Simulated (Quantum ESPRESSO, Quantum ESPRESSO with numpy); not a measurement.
# CO2 (invented, CdI2 type): band edges, effective masses and transport, part 7 of 7

How do electrons and holes move in CO2 (invented, CdI2 type)? Find the band edges, their curvature and the transport coefficients against doping.

Quantum ESPRESSO 7.5; DFT PBEsol, scalar-relativistic, plane waves, GBRV ultrasoft pseudopotentials.

So far. Step 6 (Bands along a path): On this path the gap is indirect, 4.78 eV, with the valence top between Γ and M and the conduction bottom at M. The least direct gap is 5.22 eV. Step 9 (Curvature at the band edges): The refined gap is 4.781 eV, 8 meV under the value on the ground-state mesh, which misses an extremum.

### 10. Boltzmann transport at constant relaxation time

Boltzmann transport with one relaxation time: doping only moves the chemical potential, and τ drops out of the Seebeck and Hall coefficients.

This step: DFT PBEsol, scalar-relativistic, plane waves, GBRV ultrasoft pseudopotentials (Quantum ESPRESSO with numpy post-processing).

This step gave:

| Property | Result |
| --- | --- |
| hole density-of-states mass at 300 K | 15.2 m_e, all valleys |
| electron density-of-states mass at 300 K | 6.34 m_e, all valleys; rough where light |
| gap used | 4.781 eV |

Rigid bands, constant relaxation time; rows that the mesh does not resolve are left out; y agrees with x. Transport, by row, the first 40 of 48 rows:

```
T (K)  doping (cm^-3, + holes)  mu - E_VBM (eV)  S x (uV/K)  S z (uV/K)  sigma/tau x (1/(Ω m s))  sigma/tau z (1/(Ω m s))  kappa_e/tau x (W/(m K s))  kappa_e/tau z (W/(m K s))  S² sigma/tau x (W/(m K² s))  S² sigma/tau z (W/(m K² s))  R_H, B along z (cm³/C)  Lorenz number (1e-8 V²/K²)  conductivity mass (m_e)  minority/majority carriers  mean S with tau ~ 1/DOS (uV/K)
  300                 -1.00e21            4.832      -123.2       -68.8                  4.14e19                  1.58e17                    2.24e14                    7.84e11                      6.28e11                       7.50e8                -0.00376                        1.81                     1.02                    9.90e-82                          -119.2
  300                 -3.00e20            4.781        -222      -159.3                  1.25e19                  6.86e16                    6.04e13                    2.42e11                      6.15e11                       1.74e9                 -0.0125                        1.61                     1.01                    2.40e-80                          -213.4
  300                 -1.00e20            4.748      -315.5        -252                  4.16e18                  2.58e16                    1.95e13                    8.02e10                      4.15e11                       1.64e9                 -0.0373                        1.56                     1.01                    2.60e-79                          -304.2
  300                 -3.00e19            4.715      -418.8      -355.3                  1.25e18                  8.08e15                    5.77e12                    2.40e10                      2.19e11                       1.02e9                  -0.124                        1.54                     1.01                    3.10e-78                          -406.4
  300                 -1.00e19            4.686      -513.3      -449.9                  4.17e17                  2.73e15                    1.92e12                     7.98e9                      1.10e11                       5.52e8                  -0.372                        1.53                     1.01                    2.90e-77                          -500.6
  300                 -3.00e18            4.654      -617.1      -553.6                  1.25e17                  8.22e14                    5.75e11                     2.39e9                      4.76e10                       2.52e8                   -1.24                        1.53                     1.01                    3.20e-76                          -604.2
  300                 -1.00e18            4.626      -711.7      -648.2                  4.17e16                  2.74e14                    1.92e11                     7.98e8                      2.11e10                       1.15e8                   -3.72                        1.53                     1.01                    2.90e-75                          -698.8
  300                 -1.00e17            4.566      -910.1      -846.6                  4.17e15                  2.75e13                    1.91e10                   79700000                       3.45e9                     19700000                   -37.2                        1.53                     1.01                    2.90e-73                          -897.2
  300                  1.00e17           0.2484        1009        1059                  4.05e15                  1.53e14                    1.89e10                     7.02e8                       4.12e9                       1.71e8                    34.7                        1.55                     1.02                    2.90e-73                           974.6
  300                  1.00e18           0.1888       810.8       860.8                  4.05e16                  1.53e15                    1.89e11                     7.02e9                      2.66e10                       1.13e9                    3.47                        1.55                     1.02                    2.90e-75                           776.1
  300                  3.00e18           0.1604       716.2       766.1                  1.22e17                  4.59e15                    5.66e11                    2.11e10                      6.23e10                       2.69e9                    1.16                        1.55                     1.02                    3.20e-76                           681.5
  300                  1.00e19           0.1292       612.4       662.3                  4.05e17                  1.53e16                    1.89e12                    7.03e10                      1.52e11                       6.71e9                   0.347                        1.55                     1.02                    2.90e-77                           577.8
  300                  3.00e19           0.1007       517.9       567.5                  1.21e18                  4.60e16                    5.67e12                    2.11e11                      3.25e11                      1.48e10                   0.116                        1.56                     1.03                    3.20e-78                           483.2
  300                  1.00e20           0.0691       414.5       463.3                  4.03e18                  1.54e17                    1.89e13                    7.09e11                      6.93e11                      3.31e10                  0.0347                        1.56                     1.03                    2.80e-79                           379.9
  300                  3.00e20           0.0393       320.9       367.5                  1.20e19                  4.71e17                    5.70e13                    2.17e12                      1.24e12                      6.36e10                  0.0116                        1.58                     1.04                    3.00e-80                           286.4
  300                  1.00e21           0.0032       220.8       260.5                  3.90e19                  1.66e18                    1.92e14                    7.73e12                      1.90e12                      1.12e11                 0.00355                        1.64                     1.06                    2.20e-81                           186.9
  600                 -1.00e21            4.809      -180.4      -125.5                  4.07e19                  1.23e17                    4.00e14                    1.00e12                      1.33e12                       1.94e9                -0.00377                        1.64                     1.04                    1.60e-40                          -175.8
  600                 -3.00e20            4.729      -282.8      -223.5                  1.23e19                  4.48e16                    1.13e14                    3.02e11                      9.83e11                       2.24e9                 -0.0125                        1.53                     1.03                    2.50e-39                          -277.1
  600                 -1.00e20            4.668      -377.3        -317                  4.10e18                  1.58e16                    3.68e13                    1.00e11                      5.84e11                       1.59e9                 -0.0376                        1.49                     1.03                    2.40e-38                            -371
  600                 -3.00e19            4.604      -480.9      -420.3                  1.23e18                  4.86e15                    1.10e13                    3.01e10                      2.85e11                       8.58e8                  -0.125                        1.48                     1.03                    2.80e-37                          -474.5
  600                 -1.00e19            4.546      -575.6      -514.9                  4.10e17                  1.63e15                    3.65e12                    1.00e10                      1.36e11                       4.32e8                  -0.376                        1.48                     1.03                    2.50e-36                          -569.1
  600                 -3.00e18            4.484      -679.3      -618.6                  1.23e17                  4.90e14                    1.09e12                     3.01e9                      5.68e10                       1.87e8                   -1.25                        1.48                     1.03                    2.80e-35                          -672.8
  600                 -1.00e18            4.427        -774      -713.3                  4.10e16                  1.63e14                    3.64e11                     1.00e9                      2.46e10                     83100000                   -3.76                        1.48                     1.03                    2.50e-34                          -767.5
  600                 -1.00e17            4.308      -972.4      -911.7                  4.10e15                  1.63e13                    3.64e10                     1.00e8                       3.88e9                     13600000                   -37.6                        1.48                     1.03                    2.50e-32                          -965.9
  600                  1.00e17           0.5467        1085        1108                  3.25e15                  1.62e14                    2.49e10                     1.23e9                       3.82e9                       1.99e8                    39.6                        1.28                     1.27                    2.50e-32                            1048
  600                  1.00e18           0.4277       886.4       909.1                  3.25e16                  1.62e15                    2.49e11                    1.23e10                      2.55e10                       1.34e9                    3.96                        1.28                     1.27                    2.50e-34                           849.4
  600                  3.00e18           0.3709       791.7       814.4                  9.74e16                  4.86e15                    7.47e11                    3.69e10                      6.10e10                       3.22e9                    1.32                        1.28                     1.27                    2.80e-35                           754.8
  600                  1.00e19           0.3086         688       710.7                  3.25e17                  1.62e16                    2.49e12                    1.23e11                      1.54e11                       8.18e9                   0.396                        1.28                     1.27                    2.50e-36                             651
  600                  3.00e19           0.2517       593.3         616                  9.73e17                  4.86e16                    7.47e12                    3.69e11                      3.43e11                      1.84e10                   0.132                        1.28                     1.27                    2.80e-37                           556.4
  600                  1.00e20           0.1891       489.7       512.1                  3.24e18                  1.62e17                    2.49e13                    1.23e12                      7.77e11                      4.25e10                  0.0396                        1.28                     1.27                    2.50e-38                           452.8
  600                  3.00e20           0.1313       395.4       417.3                  9.67e18                  4.86e17                    7.46e13                    3.71e12                      1.51e12                      8.47e10                  0.0132                        1.29                     1.28                    2.70e-39                           358.5
  600                  1.00e21           0.0655       292.8         313                  3.17e19                  1.62e18                    2.48e14                    1.25e13                      2.72e12                      1.59e11                 0.00401                         1.3                      1.3                    2.30e-40                           256.1
  900                 -1.00e21            4.774        -215      -161.4                  4.01e19                  1.02e17                    5.65e14                    1.14e12                      1.85e12                       2.65e9                -0.00377                        1.56                     1.05                    1.30e-26                          -209.9
  900                 -3.00e20            4.664      -318.1      -261.8                  1.21e19                  3.45e16                    1.62e14                    3.42e11                      1.22e12                       2.37e9                 -0.0126                        1.49                     1.05                    1.80e-25                          -312.6
  900                 -1.00e20            4.574      -412.7      -355.7                  4.04e18                  1.20e16                    5.34e13                    1.14e11                      6.88e11                       1.51e9                 -0.0377                        1.47                     1.04                    1.70e-24                            -407
  900                 -3.00e19            4.479      -516.4      -459.1                  1.21e18                  3.64e15                    1.59e13                    3.41e10                      3.23e11                       7.66e8                  -0.126                        1.46                     1.04                    2.00e-23                          -510.7
  900                 -1.00e19            4.393        -611      -553.7                  4.04e17                  1.22e15                    5.31e12                    1.14e10                      1.51e11                       3.73e8                  -0.377                        1.46                     1.04                    1.80e-22                          -605.3
  900                 -3.00e18              4.3      -714.8      -657.5                  1.21e17                  3.66e14                    1.59e12                     3.41e9                      6.20e10                       1.58e8                   -1.26                        1.46                     1.04                    2.00e-21                          -709.1
  900                 -1.00e18            4.214      -809.5      -752.1                  4.04e16                  1.22e14                    5.30e11                     1.14e9                      2.65e10                     68900000                   -3.77                        1.46                     1.04                    1.80e-20                          -803.7
  900                 -1.00e17            4.036       -1008      -950.5                  4.04e15                  1.22e13                    5.30e10                     1.14e8                       4.11e9                     11000000                   -37.7                        1.46                     1.04                    1.80e-18                           -1002
```

Mean of the diagonal. The Seebeck coefficient by p-type doping:

| p-type doping (cm^-3) | 300 K (μV/K) | 600 K (μV/K) | 900 K (μV/K) |
| --- | --- | --- | --- |
| 1.0e17 | 1026 | 1092 | 1127 |
| 1.0e18 | 828 | 894 | 928 |
| 3.0e18 | 733 | 799 | 834 |
| 1.0e19 | 629 | 696 | 730 |
| 3.0e19 | 534 | 601 | 635 |
| 1.0e20 | 431 | 497 | 532 |
| 3.0e20 | 336 | 403 | 437 |
| 1.0e21 | 234 | 300 | 333 |

The density of states has structure finer than the step of the table below, so its rows give means over 0.25 eV, whole bins alone (the curve runs from -1.5 to 6.26 eV). Peaks (eV: height): -0.660: 3.36, -0.340: 5.43.

The density of states by energy, zero at the valence-band maximum; means over each step:

energy (eV), density of states (states/eV/cell) and a bar:
```
    -1.25       1.91 #############
    -1.00       2.02 #############
    -0.75       2.54 #################
    -0.50       2.79 ###################
    -0.25       4.51 ##############################
     0.00       1.06 #######
     0.25       0.00 
     0.50       0.00 
     0.75       0.00 
     1.00       0.00 
     1.25       0.00 
     1.50       0.00 
     1.75       0.00 
     2.00       0.00 
     2.25       0.00 
     2.50       0.00 
     2.75       0.00 
     3.00       0.00 
     3.25       0.00 
     3.50       0.00 
     3.75       0.00 
     4.00       0.00 
     4.25       0.00 
     4.50       0.00 
     4.75       0.18 #
     5.00       0.55 ####
     5.25       0.58 ####
     5.50       0.63 ####
     5.75       0.70 #####
     6.00       0.80 #####
```

Settings: bands on 18×18×8 points, 1505 star functions (5 a point), sums on 99×99×42; no shift of the gap.

The thermal density-of-states mass of electrons, 6.3 mₑ, differs from 7.3 mₑ from the curvature and the valley count: the parabola holds only over less than kT, as along a flat, narrow band, or the sum near the edge is coarse.

### 11. What came out

```json
{
 "gap": "4.781 eV, indirect",
 "valence-band maximum": "k = (0, 0.19, -0.11)",
 "conduction-band minimum": "M",
 "electron masses (mₑ)": "0.408, 1.87, 56.1",
 "electron valleys": "3",
 "hole valleys": "6",
 "hole masses along [100], from the top branch down (mₑ)": "0.301",
 "hole masses along [001], from the top branch down (mₑ)": "",
 "Seebeck coefficient at 300 K, n-type 1e19 cm⁻³ (x, y, z)": "-513, -513, -450 µV/K",
 "Seebeck coefficient at 300 K, p-type 1e19 cm⁻³ (x, y, z)": "612, 612, 662 µV/K"
}
```

In words: CO2 (invented, CdI2 type) has an indirect gap of 4.78 eV at this level, from k = (0, 0.19, -0.11) to M, with conductivity masses of 1.00 mₑ (from the curvature) for electrons and 1.0 mₑ (thermal average) for holes. The conduction valley is strongly anisotropic: its heaviest mass is 138 times its lightest. At 1e20 cm⁻³ and 300 K the power factor over τ is larger for holes, by a factor of 1.7; equal relaxation times are assumed, which favours heavy bands. Between 1e17 and 1e18 cm⁻³ the Seebeck coefficient of holes falls by 198 µV/K, the (k/e) ln 10 = 198 µV/K a decade of a non-degenerate gas. At 300 K and 1e18 cm⁻³ the holes give a Lorenz number of 1.55e-8 V²/K², against 1.86e-8 for one parabolic band: bands that are flat along one direction or narrow against kT pull it down (1.49e-8 in two dimensions). At 300 K and 1e18 cm⁻³ the electrons give a Lorenz number of 1.53e-8 V²/K², against 1.86e-8 for one parabolic band: bands that are flat along one direction or narrow against kT pull it down (1.49e-8 in two dimensions). Semilocal functionals usually give gaps that are too small, and light masses that are too light along with them. The structure was built on a prototype and is not known to exist; its stability against other structures was not tested. A zone-centre mode is imaginary: this structure is unstable and would distort.

Wall times in the study that this comes from, which may hold more runs than are used here (Quantum ESPRESSO's pw.x, PBEsol, CO2, 3 atoms, cutoff 45 Ry), all on 4 MPI ranks of Arm Neoverse V1, shared host:

| run | k-mesh | dense mesh | runs | wall time |
| --- | --- | --- | --- | --- |
| SCF | 9×9×4 | – | 1 | 1.8 s |
| cell relaxation | 12×12×4 | – | 1 | 28 s |
| SCF | 12×12×4 | – | 1 | 3.7 s |
| states at fixed density | 18×18×8 | 18×18×8 | 1 | 6 s |
| bands at fixed density | – | – | 4 | 1.6 to 4 s each |

Each time is that of one step. Some steps read the files of earlier runs, which need not all be listed here.

[Launcher and loader lines and one remark on files are left out of these logs.]

[Logs are printed without paths, hosts, clocks, repeated set-up lines and the standing remarks that a program may print on its own settings, such as how far it seeks lower states.]

[Hosts, paths, dates, database ids (printed as entryN), source tags and the programs' standing remarks are cut or masked in the printed files.]
